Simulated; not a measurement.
```json
{"subject": "A hypothetical structure for Mg2ScTi2", "lattice_ang": [[4.1212, -0.0, 0.0], [-0.0, 4.1212, 0.0], [0.0, 0.0, 6.3361]], "atoms": [["Ti", 0.5, 0.5, 0.836], ["Ti", 0.5, 0.5, 0.164], ["Sc", 1.0, 0.0, 0.0], ["Mg", 0.5, 1.0, 0.5], ["Mg", 0.0, 0.5, 0.5]], "method": "DFT, PBE, plane-wave PAW, files of the set soft_1, scalar-relativistic, no spin, cell and ions relaxed at zero pressure; PAW set soft_1 (and 1 further level or step)", "program": "unnamed code", "settings_of_one_run": "cutoff 420 eV, 6×6×5 k-mesh, Fermi-Dirac occupations, smearing width 0.05 eV, PAW set soft 1", "cost": "2 runs, 22 s in all on 4 threads of Arm Neoverse V2, shared host (the runs of this entry)", "notes": "Bands cross the Fermi level, so it is a metal or semimetal at this level. The electron count is odd, which forces that without spin polarisation or a larger cell. The runs have no spin, and magnetism wasn’t tested.", "results": {"space_group_relaxed": "P4/mmm", "conventional_cell": "a = 4.121, b = 4.121, c = 6.336 Å; α = 90.0°, β = 90.0°, γ = 90.0°", "volume_per_atom": "21.52 Å³ (guess 20.22)"}}
```

[Logs are printed without paths, hosts, clocks, repeated set-up lines and the standing remarks that a program may print on its own settings, such as how far it seeks lower states.]

[Hosts, paths, dates, database ids (printed as entryN), source tags and the programs' standing remarks are cut or masked in the printed files.]
